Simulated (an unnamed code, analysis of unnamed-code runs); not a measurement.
# BaO (Fm-3m): Ag_Ba, q = −1

Aim: the structure, spin and electronic states of Ag_Ba in BaO (Fm-3m) with charge −1. The model is a cell of 64 host atoms with 1 Ba taken out and 1 Ag put in.

Program: the unnamed code. Level of theory: plane-wave PAW DFT, LDA; relaxation and single points of a defect supercell at fixed charge in a uniform background. Results are calculated unless marked as measured.

### 1. Set-up

The cell holds 64 atoms: 31 Ba, 32 O and 1 Ag. Cell: a = 10.868 Å, b = 10.868 Å, c = 10.868 Å, α = 90.0°, β = 90.0°, γ = 90.0°. It derives from BaO (space group Fm-3m). Nearest the centre at fractional (0.500, 0.500, 0.500): Ag57 at 0.00 Å, O31 at 2.72 Å, O61 at 2.72 Å, O53 at 2.72 Å, O63 at 2.72 Å, O62 at 2.72 Å, O46 at 2.72 Å, Ba12 at 3.84 Å. The cell carries charge −1.

Known beforehand: the electronic dielectric constant, 4.31, and the static one, 77.09, computed on the host (DFPT, PBEsol, on the LDA cell), and a cell off the functional's own equilibrium shifts the ionic part.

The cell's shortest repeat is 10.9 Å.

### 2. Relaxing the atoms, LDA

Random displacements of about 0.05 Å break the site symmetry at the start, so that the relaxation can reach a distorted minimum if there is one. Forces are taken at the zone centre alone. The cell holds 1 electron more than the neutral one, with a uniform background that keeps it neutral on the whole.

qm1.relax_smeared/input.yaml reads:

```yaml
crystal:
  lattice:
    - [10.86807509, 0.0, 0.0]
    - [0.0, 10.86807509, 0.0]
    - [0.0, 0.0, 10.86807509]
  atoms:
    - { symbol: Ba, position: [0.0, 0.0, 0.0] }
    - { symbol: Ba, position: [0.0, 0.25, 0.25] }
    - { symbol: Ba, position: [0.25, 0.0, 0.25] }
    - { symbol: Ba, position: [0.25, 0.25, 0.0] }
    - { symbol: O, position: [0.0, 0.0, 0.25] }
    - { symbol: O, position: [0.0, 0.25, 0.0] }
    - { symbol: O, position: [0.25, 0.0, 0.0] }
    - { symbol: O, position: [0.25, 0.25, 0.25] }
    - { symbol: Ba, position: [0.0, 0.0, 0.5] }
    - { symbol: Ba, position: [0.0, 0.25, 0.75] }
    - { symbol: Ba, position: [0.25, 0.0, 0.75] }
    - { symbol: Ba, position: [0.25, 0.25, 0.5] }
    - { symbol: O, position: [0.0, 0.0, 0.75] }
    - { symbol: O, position: [0.0, 0.25, 0.5] }
    - { symbol: O, position: [0.25, 0.0, 0.5] }
    - { symbol: O, position: [0.25, 0.25, 0.75] }
    - { symbol: Ba, position: [0.0, 0.5, 0.0] }
    - { symbol: Ba, position: [0.0, 0.75, 0.25] }
    - { symbol: Ba, position: [0.25, 0.5, 0.25] }
    - { symbol: Ba, position: [0.25, 0.75, 0.0] }
    - { symbol: O, position: [0.0, 0.5, 0.25] }
    - { symbol: O, position: [0.0, 0.75, 0.0] }
    - { symbol: O, position: [0.25, 0.5, 0.0] }
    - { symbol: O, position: [0.25, 0.75, 0.25] }
    - { symbol: Ba, position: [0.0, 0.5, 0.5] }
    - { symbol: Ba, position: [0.0, 0.75, 0.75] }
    - { symbol: Ba, position: [0.25, 0.5, 0.75] }
    - { symbol: Ba, position: [0.25, 0.75, 0.5] }
    - { symbol: O, position: [0.0, 0.5, 0.75] }
    - { symbol: O, position: [0.0, 0.75, 0.5] }
    - { symbol: O, position: [0.25, 0.5, 0.5] }
    - { symbol: O, position: [0.25, 0.75, 0.75] }
    - { symbol: Ba, position: [0.5, 0.0, 0.0] }
    - { symbol: Ba, position: [0.5, 0.25, 0.25] }
    - { symbol: Ba, position: [0.75, 0.0, 0.25] }
    - { symbol: Ba, position: [0.75, 0.25, 0.0] }
    - { symbol: O, position: [0.5, 0.0, 0.25] }
    - { symbol: O, position: [0.5, 0.25, 0.0] }
    - { symbol: O, position: [0.75, 0.0, 0.0] }
    - { symbol: O, position: [0.75, 0.25, 0.25] }
    - { symbol: Ba, position: [0.5, 0.0, 0.5] }
    - { symbol: Ba, position: [0.5, 0.25, 0.75] }
    - { symbol: Ba, position: [0.75, 0.0, 0.75] }
    - { symbol: Ba, position: [0.75, 0.25, 0.5] }
    - { symbol: O, position: [0.5, 0.0, 0.75] }
    - { symbol: O, position: [0.5, 0.25, 0.5] }
    - { symbol: O, position: [0.75, 0.0, 0.5] }
    - { symbol: O, position: [0.75, 0.25, 0.75] }
    - { symbol: Ba, position: [0.5, 0.5, 0.0] }
    - { symbol: Ba, position: [0.5, 0.75, 0.25] }
    - { symbol: Ba, position: [0.75, 0.5, 0.25] }
    - { symbol: Ba, position: [0.75, 0.75, 0.0] }
    - { symbol: O, position: [0.5, 0.5, 0.25] }
    - { symbol: O, position: [0.5, 0.75, 0.0] }
    - { symbol: O, position: [0.75, 0.5, 0.0] }
    - { symbol: O, position: [0.75, 0.75, 0.25] }
    - { symbol: Ag, position: [0.5, 0.5, 0.5] }
    - { symbol: Ba, position: [0.5, 0.75, 0.75] }
    - { symbol: Ba, position: [0.75, 0.5, 0.75] }
    - { symbol: Ba, position: [0.75, 0.75, 0.5] }
    - { symbol: O, position: [0.5, 0.5, 0.75] }
    - { symbol: O, position: [0.5, 0.75, 0.5] }
    - { symbol: O, position: [0.75, 0.5, 0.5] }
    - { symbol: O, position: [0.75, 0.75, 0.75] }
  host:
    repeats: [2, 2, 2]
    atoms:
      - { symbol: Ba, position: [0.0, 0.0, 0.0] }
      - { symbol: Ba, position: [0.0, 0.5, 0.5] }
      # ... 6 more atoms of the perfect host
total_charge: -1
basis:
  ecutwfc: 420
  xc_grid: 2
hamiltonian:
  xc: lda
kpoints:
  mp_grid: { grid: [1, 1, 1] }
scf:
  occupations: { method: fermi_dirac, width: 0.01 }
  max_iter: 80
output:
  forces: true
  charged_corrections:
    epsilon: 4.31
    static_epsilon: 77.09
    defect_position: [0.5, 0.5, 0.5]
relax:
  f_tol: 0.01
  max_steps: 80
  random_displacement: { amplitude: 0.05, seed: 6803 }
checkpoint:
  write: "../qm1.relax_smeared.run"
  compress: false
  write_wavefunctions: true
  write_every: 100000
```

Run with:

```bash
$ dft run input.yaml --threads 4 --pin off --max-ram 14131MiB --backend cpu --events-out ev --progress --plain --runs-dir out
```

Numbers of over 12 decimals in the logs are rounded to 6 here.

The program printed:

```text
[... repeated set-up lines and file paths are left out, and long positions are rounded to six places ...]
Engine: dft, aarch64-unknown-linux-gnu
Pseudopotentials: kind: paw
Pseudopotential: Ba, paw, valence charge 10, recommended cutoff 420 eV (normal), Ba.paw
Pseudopotential: O, paw, valence charge 6, recommended cutoff 420 eV (normal), O.paw
Pseudopotential: Ag, paw, valence charge 19, recommended cutoff 420 eV (normal), Ag.paw
Functional definition: SPW92
  exchange = slater_x
  correlation = pw_c
Crystal: 64 atoms, lattice volume = 1283.683 Å³
Basis set: ecut = 420 eV, 25173 PW (Γ), exchange–correlation on 150×150×150 points (8 copies of the dense FFT grid, shifted against one another)
Bands: 325, of which v1, the nominal top of the filled ones, is band 261 counted from 1 (260 counted from 0)
Symmetry: 1 space group operations
k-points: 1
Non-local potential: Ba, projectors of the file, l = 0: 3, l = 1: 2, l = 2: 2, l = 3: 2
Non-local potential: O, projectors of the file, l = 0: 2, l = 1: 2, l = 2: 1
Non-local potential: Ag, projectors of the file, l = 0: 3, l = 1: 2, l = 2: 2, l = 3: 1
PAW form: soft (Blöchl's): semilocal exchange-correlation on the pseudo side does not see the compensation charge
PAW frozen core: Ba, regenerated for the run's functional, and the local potential with it (the file was generated under x = pbe(κ = 0.804, μ = 0.219515), c = pbe(β = 0.066725))
PAW frozen core: O, regenerated for the run's functional, and the local potential with it (the file was generated under x = pbe(κ = 0.804, μ = 0.219515), c = pbe(β = 0.066725))
PAW frozen core: Ag, regenerated for the run's functional, and the local potential with it (the file was generated under x = pbe(κ = 0.804, μ = 0.219515), c = pbe(β = 0.066725))
PAW one-centre angular grid: Ba, 194 points (default); XC on 64 Gauss nodes
PAW one-centre angular grid: O, 110 points (default); XC on 64 Gauss nodes
PAW one-centre angular grid: Ag, 590 points (default); XC on 64 Gauss nodes
Initial density: superposition of atomic densities (neutral atoms scaled as one to the charged cell's electrons: chi_scale 0, normalization atom), corrected by the library's trained network
Initial wavefunctions: pseudopotential atomic-orbital guess
Functional: x = slater, c = lda
SCF iter   1: F=—  HF=-204461.797661 eV  |F-HF|=—  |Δ(HF+E_count)|=         —  Δρ=1.39e-2  dr2=2.48e0  ethr=1.77e-3  ⟨swp⟩=7.0  Hψ=1584  notcnv=0  defer=41
preconditioner: auto → Resta (q_TF=auto, 2.348 Å⁻¹)  ε∞=4.6  [insulator: Δε(μ)=1.401 eV  Ē_g=11.586 eV  σ=0.010 eV  W_gap=1.00  n_scr=256 (ndim 8)  ℏωp=22.0 eV  f_vac=0.000  D(μ)=0.00/eV (n_scr^D=0)  ε∞_Penn≈4.6]
SCF iter   2: F=—  HF=-204461.300589 eV  |F-HF|=—  |Δ(HF+E_count)|=   4.97e-1  Δρ=2.93e-3  dr2=1.10e-1  ethr=4.74e-4  ⟨swp⟩=2.0  Hψ=480  notcnv=0  defer=55
SCF iter   3: F=—  HF=-204461.279058 eV  |F-HF|=—  |Δ(HF+E_count)|=   2.15e-2  Δρ=1.20e-3  dr2=1.68e-2  ethr=2.11e-5  ⟨swp⟩=2.0  Hψ=540  notcnv=0  defer=55
SCF iter   4: F=—  HF=-204461.275113 eV  |F-HF|=—  |Δ(HF+E_count)|=   3.95e-3  Δρ=1.59e-4  dr2=5.70e-4  ethr=3.23e-6  ⟨swp⟩=2.0  Hψ=540  notcnv=0  defer=55
SCF iter   5: F=—  HF=-204461.273469 eV  |F-HF|=—  |Δ(HF+E_count)|=   1.64e-3  Δρ=9.51e-5  dr2=1.18e-4  ethr=1.09e-7  ⟨swp⟩=3.0  Hψ=532  notcnv=0  defer=55
SCF iter   6: F=—  HF=-204461.273451 eV  |F-HF|=—  |Δ(HF+E_count)|=   1.81e-5  Δρ=1.90e-5  dr2=8.23e-6  ethr=2.26e-8  ⟨swp⟩=2.0  Hψ=530  notcnv=0  defer=55
SCF iter   7: F=-204461.273449 eV  HF=-204461.273450 eV  |F-HF|=5.50e-7  |Δ(HF+E_count)|=   1.76e-6  Δρ=5.42e-6  dr2=7.42e-7  ethr=4.79e-10  ⟨swp⟩=7.0  Hψ=1118  notcnv=0
SCF 1 converged in 7 iterations: F = -204461.273449 eV  dr2 = 7.42e-7
  greatest PAW one-centre occupation: 1.002 electrons in one spin orbital (limit 2), on the Ag atom at site 56 (counted from 0), in its partial waves of l = 0
relax step   1: F+E_penalty+E_count = -204461.27344899 eV  Δ(F+E_penalty+E_count) = +0.000e0 eV  max|allowed force component| = 9.694e-1 eV/Å  Δτ_max = 0.0000 Å  (7 SCF iters, dr2 threshold 2.50e-6 eV, accepted)
[... the SCF cycles and remarks between the steps are left out from here to the last step ...]
relax step   2: F+E_penalty+E_count = -204461.97256244 eV  Δ(F+E_penalty+E_count) = -6.991e-1 eV  max|allowed force component| = 6.136e-1 eV/Å  Δτ_max = 0.1950 Å  (6 SCF iters, dr2 threshold 5.87e-5 eV, accepted)
relax step   3: F+E_penalty+E_count = -204462.38106179 eV  Δ(F+E_penalty+E_count) = -4.085e-1 eV  max|allowed force component| = 2.757e-1 eV/Å  Δτ_max = 0.2000 Å  (6 SCF iters, dr2 threshold 2.35e-5 eV, accepted)
relax step   4: F+E_penalty+E_count = -204462.52046235 eV  Δ(F+E_penalty+E_count) = -1.394e-1 eV  max|allowed force component| = 2.886e-1 eV/Å  Δτ_max = 0.1966 Å  (6 SCF iters, dr2 threshold 1.53e-5 eV, accepted)
relax step   5: F+E_penalty+E_count = -204462.67533076 eV  Δ(F+E_penalty+E_count) = -1.549e-1 eV  max|allowed force component| = 3.032e-1 eV/Å  Δτ_max = 0.1957 Å  (6 SCF iters, dr2 threshold 1.68e-5 eV, accepted)
relax step   6: F+E_penalty+E_count = -204462.82946108 eV  Δ(F+E_penalty+E_count) = -1.541e-1 eV  max|allowed force component| = 1.985e-1 eV/Å  Δτ_max = 0.1951 Å  (6 SCF iters, dr2 threshold 9.20e-5 eV, accepted)
relax step   7: F+E_penalty+E_count = -204463.04938703 eV  Δ(F+E_penalty+E_count) = -2.199e-1 eV  max|allowed force component| = 3.086e-1 eV/Å  Δτ_max = 0.2000 Å  (7 SCF iters, dr2 threshold 1.69e-5 eV, accepted)
relax step   8: F+E_penalty+E_count = -204463.23469041 eV  Δ(F+E_penalty+E_count) = -1.853e-1 eV  max|allowed force component| = 1.269e-1 eV/Å  Δτ_max = 0.2000 Å  (6 SCF iters, dr2 threshold 4.08e-5 eV, accepted)
relax step   9: F+E_penalty+E_count = -204463.30178284 eV  Δ(F+E_penalty+E_count) = -6.709e-2 eV  max|allowed force component| = 4.683e-2 eV/Å  Δτ_max = 0.1521 Å  (7 SCF iters, dr2 threshold 2.72e-6 eV, accepted)
relax step  10: F+E_penalty+E_count = -204463.30579029 eV  Δ(F+E_penalty+E_count) = -4.007e-3 eV  max|allowed force component| = 1.511e-2 eV/Å  Δτ_max = 0.0256 Å  (6 SCF iters, dr2 threshold 2.99e-7 eV, accepted)
SCF iter   1: F=—  HF=-204463.308710 eV  |F-HF|=—  |Δ(HF+E_count)|=         —  Δρ=5.80e-4  dr2=2.45e-3  ethr=4.44e-6  ⟨swp⟩=5.0  Hψ=872  notcnv=0  defer=60
SCF iter   2: F=—  HF=-204463.308125 eV  |F-HF|=—  |Δ(HF+E_count)|=   5.85e-4  Δρ=2.56e-4  dr2=5.26e-4  ethr=4.70e-7  ⟨swp⟩=2.0  Hψ=596  notcnv=0  defer=60
SCF iter   3: F=—  HF=-204463.307991 eV  |F-HF|=—  |Δ(HF+E_count)|=   1.34e-4  Δρ=4.00e-5  dr2=2.10e-5  ethr=1.01e-7  ⟨swp⟩=2.0  Hψ=491  notcnv=0  defer=60
SCF iter   4: F=—  HF=-204463.306323 eV  |F-HF|=—  |Δ(HF+E_count)|=   1.67e-3  Δρ=1.39e-5  dr2=2.29e-6  ethr=4.03e-9  ⟨swp⟩=2.0  Hψ=526  notcnv=0  defer=60
SCF iter   5: F=—  HF=-204463.306323 eV  |F-HF|=—  |Δ(HF+E_count)|=   3.96e-7  Δρ=2.96e-6  dr2=1.22e-7  ethr=4.39e-10  ⟨swp⟩=2.0  Hψ=526  notcnv=0  defer=60
SCF iter   6: F=-204463.306323 eV  HF=-204463.306323 eV  |F-HF|=1.08e-8  |Δ(HF+E_count)|=   1.43e-9  Δρ=1.11e-6  dr2=1.49e-8  ethr=1.92e-11  ⟨swp⟩=5.0  Hψ=1092  notcnv=0
SCF 11 converged in 6 iterations: F = -204463.306323 eV  dr2 = 1.49e-8
relax step  11: F+E_penalty+E_count = -204463.30632297 eV  Δ(F+E_penalty+E_count) = -5.327e-4 eV  max|allowed force component| = 5.337e-3 eV/Å  Δτ_max = 0.0123 Å  (6 SCF iters, accepted)
NSCF: frozen V_eff on 1 k-points
the band table was solved once a step of the walk had ended and its energy, with any forces and stress, was formed, with the checks that follow a solve (1323 applications of the Hamiltonian). They found nothing against the state; [...]
SCF converged after 6 iterations
Free energy (F): -204463.306323 eV
Harris-Foulkes:  -204463.306323 eV  (|F-HF|=1.08e-8)
Internal energy: -204463.306323 eV  (E = F + TS)
E sigma→0 (E₀):  -204463.306323 eV
Fermi energy:    9.934154 eV
--- Per-component energies (eV) ---
  E_band       = -643.977817
  E_kinetic    = 11428.454038
  E_local      = -21503.419796  (includes V_loc(G=0)·N_el)
  E_nonlocal   = 3561.281241
  E_hartree    = 8090.048871
  E_xc         = -7755.056602
  E_vxc        = -7530.147756  (∫ρ·V_xc dr)
  E_paw        = -165261.991877  (= ΣΔE_a)
  E_vpaw       = -2780.322021  (= ΣTr[D̂ρ^β])
  E_aug_tail   = 0.078571  (compensation charges beyond the density's cutoff)
  E_ewald      = -33035.285046
  E_core_change = 12.584279  (= ΣΔE_core)
  E_smearing   = -0.000000  (= −TS)
  E_closure    = -0.000000  (closes the sum)
  E_deformation_potential = -19.702779  (in the stress; not in F)
  Σ components = -204463.306323   (vs F -204463.306323, Δ=0.00e0)
--- Forces (eV/Å), atoms counted from 1 ---
  atom   1  Ba     0.00043251    -0.00004224    -0.00016710
  atom   2  Ba    -0.00062875    -0.00204193     0.00115672
  [... 9 atoms left out ...]
  atom  12  Ba     0.00013600     0.00198437    -0.00148709
  [... 6 atoms left out ...]
  atom  19  Ba    -0.00170674    -0.00047149     0.00138133
  [... 11 atoms left out ...]
  atom  31  O     -0.00158296    -0.00042635    -0.00039596
  [... 2 atoms left out ...]
  atom  34  Ba     0.00029642    -0.00224719    -0.00059972
  [... 11 atoms left out ...]
  atom  46  O     -0.00055499    -0.00116691     0.00102453
  [... 6 atoms left out ...]
  atom  53  O      0.00348655     0.00075740     0.00129320
  [... 3 atoms left out ...]
  atom  57  Ag    -0.00311413    -0.00028099     0.00533701
  [... 3 atoms left out ...]
  atom  61  O      0.00207303    -0.00203399    -0.00185034
  atom  62  O      0.00005085     0.00130173     0.00071667
  atom  63  O     -0.00028351    -0.00114265    -0.00170076
  [... 1 atom left out ...]
  max |Σ_I F_I| component: 4.16e-5 eV/Å
--- Charged-cell corrections in eV (Makov–Payne, q = -1.000 e, ε = 77.090) ---
  F (periodic)     = -204463.306323  (uncorrected; the corrections below are reported, never added to it)
  E_corr1          = +0.024382  (monopole, q²α_M/2εL)
  F Makov-Payne    = -204463.281941  (F + E_corr1; no measured alignment; for a localised charge, not one spread in a band: unchecked)
  no potential alignment in this run, which stands beside a crystal: run the host's input off dft write-host-input, and read the two finished runs by dft place-levels (neither reads a slab, a wire or a sheet, whose cell leaves a vacuum)
--- Band table (eV) ---
  k-point 0: bands = ["-81.1416", "-44.8319", "-44.6607", "-44.6527", [... 317 left out ...] "14.9773", "15.0199", "15.1962", "15.3386"]
--- Relaxed structure (11 steps of the walk, 11 accepted, 0 SCFs on fresh bases) ---
  F+E_penalty+E_count = -204463.30632297 eV   max|allowed force component| = 5.337e-3 eV/Å
  atoms:
    - { symbol: Ba, position: [0.007061, -0.001061, 0.004499] }
    - { symbol: Ba, position: [0.007588, 0.251199, 0.259121] }
    [... 9 atoms left out ...]
    - { symbol: Ba, position: [0.270126, 0.259082, 0.499376] }
    [... 6 atoms left out ...]
    - { symbol: Ba, position: [0.266963, 0.504423, 0.257189] }
    [... 11 atoms left out ...]
    - { symbol: O, position: [0.220799, 0.509164, 0.486739] }
    [... 2 atoms left out ...]
    - { symbol: Ba, position: [0.506184, 0.254774, 0.261211] }
    [... 11 atoms left out ...]
    - { symbol: O, position: [0.497071, 0.213029, 0.516181] }
    [... 6 atoms left out ...]
    - { symbol: O, position: [0.494595, 0.485682, 0.221398] }
    [... 3 atoms left out ...]
    - { symbol: Ag, position: [0.545528, 0.541641, 0.549545] }
    [... 3 atoms left out ...]
    - { symbol: O, position: [0.499380, 0.489722, 0.746105] }
    - { symbol: O, position: [0.496361, 0.739685, 0.512648] }
    - { symbol: O, position: [0.743014, 0.510796, 0.492292] }
    [... 1 atom left out ...]
```

Wall time 96 s (4 threads of Arm Neoverse V2, shared host); peak memory 1.5 GiB.

Step by step:

| step | energy less that of the first step (eV) | largest force component (eV/Å) |
| --- | --- | --- |
| 1 | 0.0000 | 0.9694 |
| 2 | -0.6991 | 0.6136 |
| 3 | -1.1076 | 0.2757 |
| 4 | -1.2470 | 0.2886 |
| 5 | -1.4019 | 0.3032 |
| 6 | -1.5560 | 0.1985 |
| 7 | -1.7759 | 0.3086 |
| 8 | -1.9612 | 0.1269 |
| 9 | -2.0283 | 0.0468 |
| 10 | -2.0323 | 0.0151 |
| 11 | -2.0329 | 0.0053 |

The atoms that moved most (Å, from the sites as typed, ahead of the random displacement, the mean shift of all atoms taken out):

```
atom      dx      dy      dz  length
Ag57   0.499   0.450   0.537   0.860
 O46  -0.028  -0.404   0.174   0.441
 O31  -0.313   0.097  -0.146   0.359
 O53  -0.055  -0.158  -0.313   0.354
 O23  -0.079   0.180  -0.268   0.332
 O14  -0.211  -0.170   0.189   0.331
 O15  -0.113   0.223  -0.208   0.325
  O7  -0.107   0.202  -0.213   0.312
```

The largest force component ends at 0.0053 eV/Å, within the tolerance of 0.01 eV/Å. The energy fell by 2.03 eV, counted from the randomly displaced start.

Neighbours of Ag57 at the end:

```csv
atom,distance (Å)
O62,2.254
O63,2.260
O61,2.266
Ba59,3.193
Ba58,3.221
Ba60,3.285
O31,3.612
O46,3.628
O53,3.660
```

(Part 1 of 2 ends here.)

[Logs are printed without paths, hosts, clocks, repeated set-up lines and the standing remarks that a program may print on its own settings, such as how far it seeks lower states.]

[Hosts, paths, dates, database ids (printed as entryN), source tags and the programs' standing remarks are cut or masked in the printed files.]

[A defect's name tells the site on which it was built; relaxed atoms can leave that site.]

[For some hosts the program warned that the k-mesh of the response run may be too coarse for force constants and the static dielectric constant; such warnings are not shown here.]
